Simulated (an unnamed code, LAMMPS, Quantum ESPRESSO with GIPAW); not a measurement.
# 29Si and 27Al NMR of a model of yttrium aluminosilicate glass, part 3 of 3

LAMMPS, the unnamed code and Quantum ESPRESSO with GIPAW; PBE.

So far. Step 3 (Electric field gradients): The largest coupling is 12.3 MHz, on Al13 (Al[4]).

### 5. Shieldings

Level of this step: DFT, PBE, plane-wave PAW (pslibrary 1.0.0 recipes), scalar-relativistic, GIPAW shieldings (Quantum ESPRESSO with GIPAW).

A weak, long-wave magnetic field induces currents, and the field that they make at each nucleus is its shielding.

Contents of nmr.in:

```
&inputgipaw
  job = 'nmr'
  prefix = 'x'
  tmp_dir = './tmp/'
  restart_mode = 'from_scratch'
  verbosity = 'low'
  q_gipaw = 0.01
  spline_ps = .true.
  conv_threshold = 1.0d-12
  use_nmr_macroscopic_shape = .true.
  pawproj(1) = .true.
  pawproj(2) = .true.
  pawproj(3) = .true.
  pawproj(4) = .true.
/
```

Run with:

```
> mpirun -np 4 gipaw.x -in nmr.in > nmr.out
```

Output:

```text
[banner, memory and clock lines left out]
[a note of our patched build left out]

     Parallelizing q-star over 1 images

     IMPORTANT: XC functional enforced from input :
     Exchange-correlation= PBE
                           (   1   4   3   4   0   0   0)
     Any further DFT definition will be discarded
     Please, verify this is what you really want

     Check: negative core charge=   -0.000003
[...]
projs nearly linearly dependent: l=0  n1,n2= 1, 2  s=  0.99281436
[...]
alpha_pv=     80.9210 eV

     spline_ps is .false., expect some extrapolation errors

     q-space interpolation up to    60.00 Rydberg

     GIPAW job: nmr
     NMR macroscopic correction: yes
             0.6667          0.0000          0.0000
             0.0000          0.6667          0.0000
             0.0000          0.0000          0.6667
[...]
Computing the magnetic susceptibility     isolve=0    ethr=  0.1000E-11
     Starting from scratch
     k-point #    1 of     1      pool #  1

     End of magnetic susceptibility calculation

     f-sum rule (1st term):
          -234.8507          0.1317          0.1897
             0.1305       -234.8879          0.1533
             0.1964          0.1516       -234.8484

     f-sum rule (2nd term):
            -4.5425         -0.0173         -0.0182
            -0.0172         -4.5493         -0.0018
            -0.0183         -0.0022         -4.5204

     f-sum rule (should be  -239.4548):
          -239.3932          0.1144          0.1714
             0.1133       -239.4372          0.1514
             0.1781          0.1494       -239.3687

[... susceptibilities left out ...]
     Contributions to the NMR chemical shifts: -------------------------------

     Macroscopic shape contribution in ppm:                    6.88
             6.8672          0.0350          0.1416
             0.0176          6.8167          0.0929
             0.1347          0.0845          6.9522

     Core contribution in ppm:

     Atom  1  Si  pos: (  0.072705  0.536116  0.086620)  core sigma:         837.79
     Atom  2  Si  pos: (  0.020034  0.555875  0.732047)  core sigma:         837.79
     Atom  3  Si  pos: (  0.832647 -0.003229  0.116732)  core sigma:         837.79
     Atom  4  Si  pos: (  0.469711  0.818973  0.701847)  core sigma:         837.79
     Atom  5  Si  pos: (  0.870765  0.071897  0.742373)  core sigma:         837.79
     Atom  6  Si  pos: (  1.015589  0.817756  0.524455)  core sigma:         837.79
     Atom  7  Si  pos: (  0.784974  0.347719  0.225130)  core sigma:         837.79
     Atom  8  Y   pos: (  0.149231  0.926857  0.937709)  core sigma:        3554.39
     Atom  9  Y   pos: (  0.683186  0.597090  0.509992)  core sigma:        3554.39
     Atom 10  Y   pos: (  0.676208  0.640635  1.007214)  core sigma:        3554.39
     Atom 11  Y   pos: (  0.519525  0.156622  0.933033)  core sigma:        3554.39
     Atom 12  Al  pos: (  0.096791  0.372420  0.405033)  core sigma:         766.76
     Atom 13  Al  pos: (  0.199917  0.036195  0.280927)  core sigma:         766.76
     Atom 14  Al  pos: (  0.238403  0.145571  0.638618)  core sigma:         766.76
     Atom 15  Al  pos: (  0.355602  0.465212  0.820943)  core sigma:         766.76
     Atom 16  O   pos: (  0.920595  0.667548  0.446613)  core sigma:         271.07
     Atom 17  O   pos: (  0.501918  0.439977 -0.029364)  core sigma:         271.07
     Atom 18  O   pos: (  0.887223  0.958626  0.581214)  core sigma:         271.07
     Atom 19  O   pos: (  0.644673  0.474903  0.272391)  core sigma:         271.07
     Atom 20  O   pos: (  0.328831  0.962324  0.717862)  core sigma:         271.07
[...]
Atom 41  O   pos: (  0.554034  0.843771  0.879007)  core sigma:         271.07

     Bare contribution in ppm:

     Atom  1  Si  pos: (  0.072705  0.536116  0.086620)  bare sigma:         -26.33
[...]
Atom 17  O   pos: (  0.501918  0.439977 -0.029364)  Total sigma:          -0.74
[...]
O      17    anisotropy:    242.17    eta:    0.6359
[...]
Atom 18  O   pos: (  0.887223  0.958626  0.581214)  Total sigma:         176.76
[...]
O      18    anisotropy:     45.76    eta:    0.6257
[...]
Atom 19  O   pos: (  0.644673  0.474903  0.272391)  Total sigma:          77.56
[...]
O      19    anisotropy:    153.36    eta:    0.5351
[...]
Atom 20  O   pos: (  0.328831  0.962324  0.717862)  Total sigma:         140.40
[...]
O      20    anisotropy:     39.32    eta:    0.6907
[...]
Atom 21  O   pos: (  0.175264  0.455352  0.227695)  Total sigma:         221.52
[...]
O      21    anisotropy:     57.18    eta:    0.5023
[...]
Atom 22  O   pos: (  0.415319  0.625165  0.698090)  Total sigma:         175.08
[...]
O      22    anisotropy:    -37.65    eta:    0.8960
[...]
Atom 23  O   pos: (  0.716373  0.183434  0.754705)  Total sigma:          92.86
[...]
O      23    anisotropy:    163.53    eta:    0.2195
[...]
Atom 24  O   pos: (  0.367869  0.272015  0.743133)  Total sigma:         135.77
[...]
O      24    anisotropy:    100.37    eta:    0.9666
[...]
Atom 25  O   pos: (  0.167892  0.881198  0.422712)  Total sigma:         198.26
[...]
O      25    anisotropy:     46.47    eta:    0.3362
[...]
Atom 26  O   pos: (  0.731934  0.845088  0.174437)  Total sigma:          89.07
[...]
O      26    anisotropy:    130.99    eta:    0.0589
[...]
Atom 27  O   pos: (  0.577524  0.826838  0.541846)  Total sigma:          -0.51
[...]
O      27    anisotropy:    286.19    eta:    0.2078
[...]
Atom 28  O   pos: (  0.888705  0.452634  0.084258)  Total sigma:         164.81
[...]
O      28    anisotropy:     20.65    eta:    0.9660
[...]
Atom 29  O   pos: (  0.060871  0.134218  0.761345)  Total sigma:         138.04
[...]
O      29    anisotropy:    -66.35    eta:    0.3112
[...]
Atom 30  O   pos: (  0.013855  0.045681  0.172169)  Total sigma:         172.10
[...]
O      30    anisotropy:     26.39    eta:    0.8273
[...]
Atom 31  O   pos: (  0.868747 -0.036143  0.917214)  Total sigma:         148.33
[...]
O      31    anisotropy:    -29.10    eta:    0.5928
[...]
Atom 32  O   pos: (  0.140908  0.492697  0.895115)  Total sigma:         173.63
[...]
O      32    anisotropy:     40.87    eta:    0.9575
[...]
Atom 33  O   pos: (  0.065221  0.726516  0.074918)  Total sigma:          71.97
[...]
O      33    anisotropy:    164.14    eta:    0.3690
[...]
Atom 34  O   pos: (  0.827119  0.559938  0.764703)  Total sigma:         118.12
[...]
O      34    anisotropy:     45.51    eta:    0.3422
[...]
Atom 35  O   pos: (  0.896006  0.310349  0.378510)  Total sigma:         200.69
[...]
O      35    anisotropy:     38.03    eta:    0.1090
[...]
Atom 36  O   pos: (  0.726316  0.174642  0.133707)  Total sigma:         168.30
[...]
O      36    anisotropy:    -48.76    eta:    0.4815
[...]
Atom 37  O   pos: (  0.322765  1.041898  0.104159)  Total sigma:          21.06
[...]
O      37    anisotropy:    150.47    eta:    0.7835
[...]
Atom 38  O   pos: (  0.108452  0.440588  0.603109)  Total sigma:         188.97
[...]
O      38    anisotropy:     50.27    eta:    0.6904
[...]
Atom 39  O   pos: (  0.081953  0.745409  0.706419)  Total sigma:         155.01
[...]
O      39    anisotropy:    -38.31    eta:    0.8754
[...]
Atom 40  O   pos: (  0.219224  0.193474  0.430080)  Total sigma:         232.94
[...]
O      40    anisotropy:    -42.83    eta:    0.6166
[...]
Atom 41  O   pos: (  0.554034  0.843771  0.879007)  Total sigma:          49.17
[...]
O      41    anisotropy:    169.36    eta:    0.7996
[...]
```

This build of gipaw.x prints that it isn't audited and that its numbers are no references by themselves.

The f-sum rule, a check on cutoff and mesh, is missed by at most 0.086 electrons on its diagonal, or 0.002 an atom. Its off-diagonal terms don't vanish on a single k-point.

### 6. Sites, surroundings and shifts

To read the numbers as a spectroscopist would, each atom is sorted by its first and second neighbours.

Shifts follow from reference lines fitted to measured solids with this functional and these files. 29Si: δ = (307.4 − σ) / 1.249, zero at TMS, fitted to 10 measured sites in Al2Si2O5(OH)4, Al2SiO5, BaSiO3, Li2Si2O5, LiAlSi2O6, Mg3Si4O10(OH)2, SiO2, SrLi2SiO4 and Zn4Si2O7(OH)2·H2O, with a scatter of 1.5 ppm (standard error over the points kept); 27Al: δ = (560.1 − σ) / 0.902, zero at aqueous Al3+, fitted to 7 measured sites in Al2O3, Al2PO4(OH)3, Al2SiO5, AlOOH, AlPO4 and Na2Al2B2O7, with a scatter of 4.1 ppm (standard error over the points kept). Those crystals were relaxed in atoms and cell by the unnamed code on the PAW set used for this model (soft_2). The σ that goes into the lines is σ_iso plus the shape term of a spherical sample, 6.9 ppm here. The silicon line rests on four-coordinate oxides alone.

The shape term of the log (6.88 ppm) is taken off the shieldings. Neighbours count within bond cut-offs, each next neighbour once, also across a shared edge; Qn counts bridges to any network cation, and angles are those at anions between two network cations; modifiers count anions within a fixed reach (Li 2.6, Na and Ca 3.0, Sr 3.2, Ba 3.4, K 3.45 Å to O), and bonds to H stay out of an anion's mean; (×n) marks like atoms. Qn is a tetrahedron with n bridging anions; a number in brackets is a coordination number. C_Q is for 27Al and 17O.

```
atom       surroundings                                   further  mean bond (Å)  bridge angle (°)  σ_iso (ppm)  span (ppm)  δ_iso (ppm)  C_Q (MHz)   η_Q
 Si1                 Q3  next 2 Al, 2 Si (an anion bridges three)          1.645               129        413.6       135.2        -90.6          -     -
 Si2                 Q3  next 2 Al, 2 Si (an anion bridges three)          1.667               126        406.3       137.3        -84.7          -     -
 Si3                 Q3                           next 1 Al, 2 Si          1.660               141        416.8       170.8        -93.1          -     -
 Si4                 Q2                                 next 2 Al          1.647               146        404.8        94.6        -83.5          -     -
 Si5                 Q3                           next 1 Al, 2 Si          1.650               137        414.2       152.8        -91.0          -     -
 Si6                 Q3                           next 1 Al, 2 Si          1.646               126        408.4       104.7        -86.4          -     -
 Si7                 Q3                           next 1 Al, 2 Si          1.653               129        406.8        89.1        -85.1          -     -
  Y8               Y[7]                                         -          2.344                 -       2355.1       347.5            -          -     -
  Y9               Y[5]                                         -          2.330                 -       2401.4       545.9            -          -     -
 Y10               Y[6]                                         -          2.369                 -       2435.8       393.4            -          -     -
 Y11               Y[7]                                         -          2.445                 -       2462.7       385.7            -          -     -
Al12              Al[4]  next 2 Al, 3 Si (an anion bridges three)          1.765               131        494.2        47.7         65.4      -8.90  0.82
Al13              Al[4]  next 2 Al, 2 Si (an anion bridges three)          1.787               147        496.8        78.8         62.6     -12.26  0.63
Al14              Al[4]  next 3 Al, 2 Si (an anion bridges three)          1.783               141        499.3        64.6         59.8       9.08  0.62
Al15              Al[4]  next 1 Al, 3 Si (an anion bridges three)          1.782               139        492.8        36.3         67.0       9.89  0.73
 O16  non-bridging Si-O                                  near 1 Y          1.610                 -         36.2           -            -      -3.03  0.10
 O17  non-bridging Al-O                                  near 2 Y          1.750                 -         -7.6           -            -       2.12  0.65
 O18   bridging Si-O-Si                                         -          1.646               134        169.9           -            -      -6.03  0.27
 O19  non-bridging Si-O                                  near 2 Y          1.620                 -         70.7           -            -      -3.31  0.66
 O20   bridging Al-O-Si                                  near 2 Y          1.746               149        133.5           -            -      -4.09  0.53
 O21   bridging Al-O-Si                                         -          1.673               126        214.6           -            -      -4.13  0.37
 O22   bridging Al-O-Si                                  near 1 Y          1.708               143        168.2           -            -      -3.79  0.82
 O23  non-bridging Si-O                                  near 1 Y          1.584                 -         86.0           -            -      -3.32  0.34
 O24   bridging Al-O-Al                                  near 1 Y          1.733               135        128.9           -            -      -1.69  0.69
 O25   bridging Al-O-Si                                         -          1.686               135        191.4           -            -      -4.86  0.15
 O26  non-bridging Si-O                                  near 1 Y          1.585                 -         82.2           -            -      -4.00  0.12
 O27  non-bridging Si-O                                  near 1 Y          1.603                 -         -7.4           -            -      -3.03  0.61
 O28   bridging Si-O-Si                                  near 1 Y          1.685               132        157.9           -            -      -5.27  0.50
 O29   bridging Al-O-Si                                  near 1 Y          1.731               138        131.2           -            -      -3.89  0.45
 O30   bridging Al-O-Si                                  near 1 Y          1.707               158        165.2           -            -      -4.54  0.32
 O31   bridging Si-O-Si                                  near 1 Y          1.705               138        141.5           -            -      -5.29  0.47
 O32    O on 3 (AlSiSi)                                         -          1.796                 -        166.7           -            -       5.88  0.31
 O33  non-bridging Si-O                                  near 1 Y          1.584                 -         65.1           -            -      -3.05  0.70
 O34  non-bridging Si-O                                  near 2 Y          1.624                 -        111.2           -            -      -4.05  0.95
 O35   bridging Al-O-Si                                         -          1.680               126        193.8           -            -      -3.64  0.55
 O36   bridging Si-O-Si                                  near 1 Y          1.711               128        161.4           -            -      -5.70  0.63
 O37  non-bridging Al-O                                  near 2 Y          1.787                 -         14.2           -            -      -2.74  0.42
 O38   bridging Al-O-Si                                         -          1.677               143        182.1           -            -      -4.69  0.20
 O39   bridging Si-O-Si                                  near 1 Y          1.692               110        148.1           -            -       4.99  0.70
 O40    O on 3 (AlAlAl)                                         -          1.800                 -        226.1           -            -       3.28  0.39
 O41  non-bridging Si-O                                  near 2 Y          1.641                 -         42.3           -            -      -2.18  0.56
```

Gathered by surroundings (P_Q = |C_Q| (1 + η²/3)^½):

```
nucleus       surroundings  atoms  scale  mean (ppm)       range (ppm)  mean P_Q (MHz)
   29Si                 Q2      1  δ_iso       -83.5                 -               -
   29Si                 Q3      6  δ_iso       -88.5    -93.1 to -84.7               -
   27Al              Al[4]      4  δ_iso        63.7      59.8 to 67.0           10.82
    17O  non-bridging Al-O      2  σ_iso         3.3      -7.6 to 14.2            2.54
    17O  non-bridging Si-O      8  σ_iso        60.8     -7.4 to 111.2            3.42
    17O   bridging Al-O-Al      1  σ_iso       128.9                 -            1.82
    17O   bridging Si-O-Si      5  σ_iso       155.8    141.5 to 169.9            5.70
    17O    O on 3 (AlSiSi)      1  σ_iso       166.7                 -            5.97
    17O   bridging Al-O-Si      8  σ_iso       172.5    131.2 to 214.6            4.34
    17O    O on 3 (AlAlAl)      1  σ_iso       226.1                 -            3.36
    89Y               Y[5]      1  σ_iso      2401.4                 -               -
    89Y               Y[7]      2  σ_iso      2408.9  2355.1 to 2462.7               -
    89Y               Y[6]      1  σ_iso      2435.8                 -               -
```

Simulated spectrum: 29Si MAS at 10 kHz, 11.7 T (99.0 MHz), lines broadened by 6 ppm; rigid lattice, with dipolar and J couplings left out.

δ (ppm), intensity and a bar:
```
     49.9       0.00 
     42.0       0.00 
     34.1       0.00 
     26.1       0.00 
     18.2       0.01 
     10.3       0.03 #
      2.4       0.00 
     -5.5       0.00 
    -13.4       0.00 
    -21.4       0.00 
    -29.3       0.00 
    -37.2       0.00 
    -45.1       0.00 
    -53.0       0.00 
    -60.9       0.00 
    -68.9       0.01 
    -76.8       0.04 #
    -84.7       0.98 ##############################
    -85.4       1.00 ##############################
    -92.6       0.66 ####################
   -100.5       0.03 #
   -108.5       0.01 
   -116.4       0.00 
   -124.3       0.00 
   -132.2       0.00 
   -140.1       0.00 
   -148.0       0.00 
   -156.0       0.00 
   -163.9       0.00 
   -171.8       0.00 
   -179.7       0.00 
   -187.6       0.02 
   -195.5       0.01 
   -203.5       0.00 
   -211.4       0.00 
   -219.3       0.00 
   -226.5       0.00
```

Well-separated maxima, weaker and overlapping ones left out (ppm: height): -85.4: 1.00. Spinning sidebands lie 101 ppm apart.

### 7. Summary of results

```
non-bridging anions per network cation : 0.91
29Si in Q2                             : 1 atom, mean δ_iso -83.5 ppm
29Si in Q3                             : 6 atoms, mean δ_iso -88.5 ppm
27Al, Al with 4 neighbours             : 4 atoms, mean δ_iso 63.7 ppm, mean P_Q 10.82 MHz
17O, non-bridging Al-O                 : 2 atoms, mean σ_iso 3.3 ppm, mean P_Q 2.54 MHz
17O, non-bridging Si-O                 : 8 atoms, mean σ_iso 60.8 ppm, mean P_Q 3.42 MHz
17O, bridging Al-O-Al                  : 1 atom, mean σ_iso 128.9 ppm, mean P_Q 1.82 MHz
17O, bridging Si-O-Si                  : 5 atoms, mean σ_iso 155.8 ppm, mean P_Q 5.70 MHz
17O, O on 3 (AlSiSi)                   : 1 atom, mean σ_iso 166.7 ppm, mean P_Q 5.97 MHz
17O, bridging Al-O-Si                  : 8 atoms, mean σ_iso 172.5 ppm, mean P_Q 4.34 MHz
17O, O on 3 (AlAlAl)                   : 1 atom, mean σ_iso 226.1 ppm, mean P_Q 3.36 MHz
89Y, Y with 5 neighbours               : 1 atom, mean σ_iso 2401.4 ppm
89Y, Y with 7 neighbours               : 2 atoms, mean σ_iso 2408.9 ppm
89Y, Y with 6 neighbours               : 1 atom, mean σ_iso 2435.8 ppm
```

What this shows: The 41 atoms fall into 13 classes of surroundings; 29Si covers δ_iso -93.1 to -83.5 ppm over Q2 and Q3. The mean 29Si shift falls with the number of bridging anions, by 5 ppm per bridge from Q2 to Q3, the order on which Qn assignments rest, though the sites also differ in their next neighbours, which move the shift too. Non-bridging oxygens have smaller couplings than bridging ones (mean P_Q 3.2 against 4.6 MHz), as their bonds to the modifiers are more ionic. Al-O-Si bridges have a mean P_Q of 4.3 MHz and Si-O-Si bridges 5.7 MHz, the drop that parts them in ¹⁷O MQMAS. Over the 6 sites of class Q3, δ_iso falls with the mean bridging angle, by 0.48 ppm for each degree (correlation -0.85; few points, so a rough guide). The cell grew by 5.9 % in volume. A cell this small, quenched at 100 K/ps, samples local units but gives no reliable shares of them. Strain and the lack of motion tend to raise the couplings of tetrahedral and modifier sites above measured ones. The swapped cations sit on sites inherited from the quenched model, so the network has not adjusted to them beyond a local relaxation. Non-bridging oxygen on aluminium is rare in real glasses unless modifiers are in large excess, and a fast quench makes more of it. The cell's shape was held, which leaves principal stresses that differ by up to 5.6 GPa. In tests on four oxide crystals this set-up gave field gradients 4 to 9 % above those of a second PAW code at oxygen, and 6 % below at Al in corundum. Semilocal functionals place the empty d states of Y too low, which deshields neighbouring O and F too much. The response used a single k-point, (¼, ¼, ¼). In tests on three oxide cells of about 25 atoms that left errors of 1 to 3.5 ppm on Si and Al, under 1 ppm on B, Li and H and 5 to 12 ppm on O (r.m.s., against a shifted 2×2×2 mesh); other nuclei were not tested. Spans missed by up to 10 ppm on Si and Al and by tens of ppm on O, so none are given for anions.

[Banner, clock, file and message-heading lines were taken out of the pw.x and gipaw.x logs.]

[Logs are printed without paths, hosts, clocks, repeated set-up lines and the standing remarks that a program may print on its own settings, such as how far it seeks lower states.]

[Hosts, paths, dates, database ids (printed as entryN), source tags and the programs' standing remarks are cut or masked in the printed files.]

[Where a shifted k mesh is named, it is that of the shielding runs; field gradients and relaxations by the unnamed code can have run on the unshifted mesh.]

[This study's Quantum ESPRESSO runs used a patched development version (8.0dev).]
